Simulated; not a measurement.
# Calculated records

```
Slab bands of Cu(111)-(√3×√3)R30°-As surface alloy
1.0
     4.42133    0.00000    0.00000
     2.21066    3.82898    0.00000
     0.00000    0.00000   26.93694
Cu As
14 1
Direct
  0.00000 0.33333 0.33411
  0.33333 0.66667 0.33411
  0.66667 0.00000 0.33411
  0.00000 0.00000 0.41149
  0.33333 0.33333 0.41149
  0.66667 0.66667 0.41149
  0.00255 0.66667 0.48699
  0.33078 0.00255 0.48699
  0.66667 0.33078 0.48699
  0.99719 0.33615 0.56241
  0.33615 0.66667 0.56241
  0.66667 0.99719 0.56241
  0.00000 0.00000 0.63927
  0.33333 0.33333 0.63927
  0.66667 0.66667 0.64405
# method: plane-wave DFT, PBEsol, built-in PAW (and 3 further levels or steps)
# program: unnamed code
# settings of one run: cutoff 420 eV, 12×12×1 k-mesh, Fermi-Dirac occupations, smearing width 0.05 eV, surface Cu(111)-(√3×√3)R30°-As surface alloy, PAW set soft 2
# cost: 5 runs, 47 min in all on 4 threads of Intel Xeon Platinum 8375C at 2.90GHz (Ice Lake), shared host (the runs of this entry)
# notes: The program’s warnings: xc potential rough in thin density. The in-plane lattice is held at a typed value, so part of the relaxation answers the strain against the functional’s own lattice constant. Image-potential states are missing at this level, since the potential falls off too fast in the vacuum.
# work function, upper face: 4.56 eV
# work function, lower face: 4.96 eV
# largest split over 2k that stays linear in k: 0.360 eV Å
```

[Logs are printed without paths, hosts, clocks, repeated set-up lines and the standing remarks that a program may print on its own settings, such as how far it seeks lower states.]

[Hosts, paths, dates, database ids (printed as entryN), source tags and the programs' standing remarks are cut or masked in the printed files.]

[Maps of the electrostatic potential energy from the program leave out the sawtooth potential of an applied field or a dipole correction, so their vacuum need not be flat; planar profiles and work functions include it.]
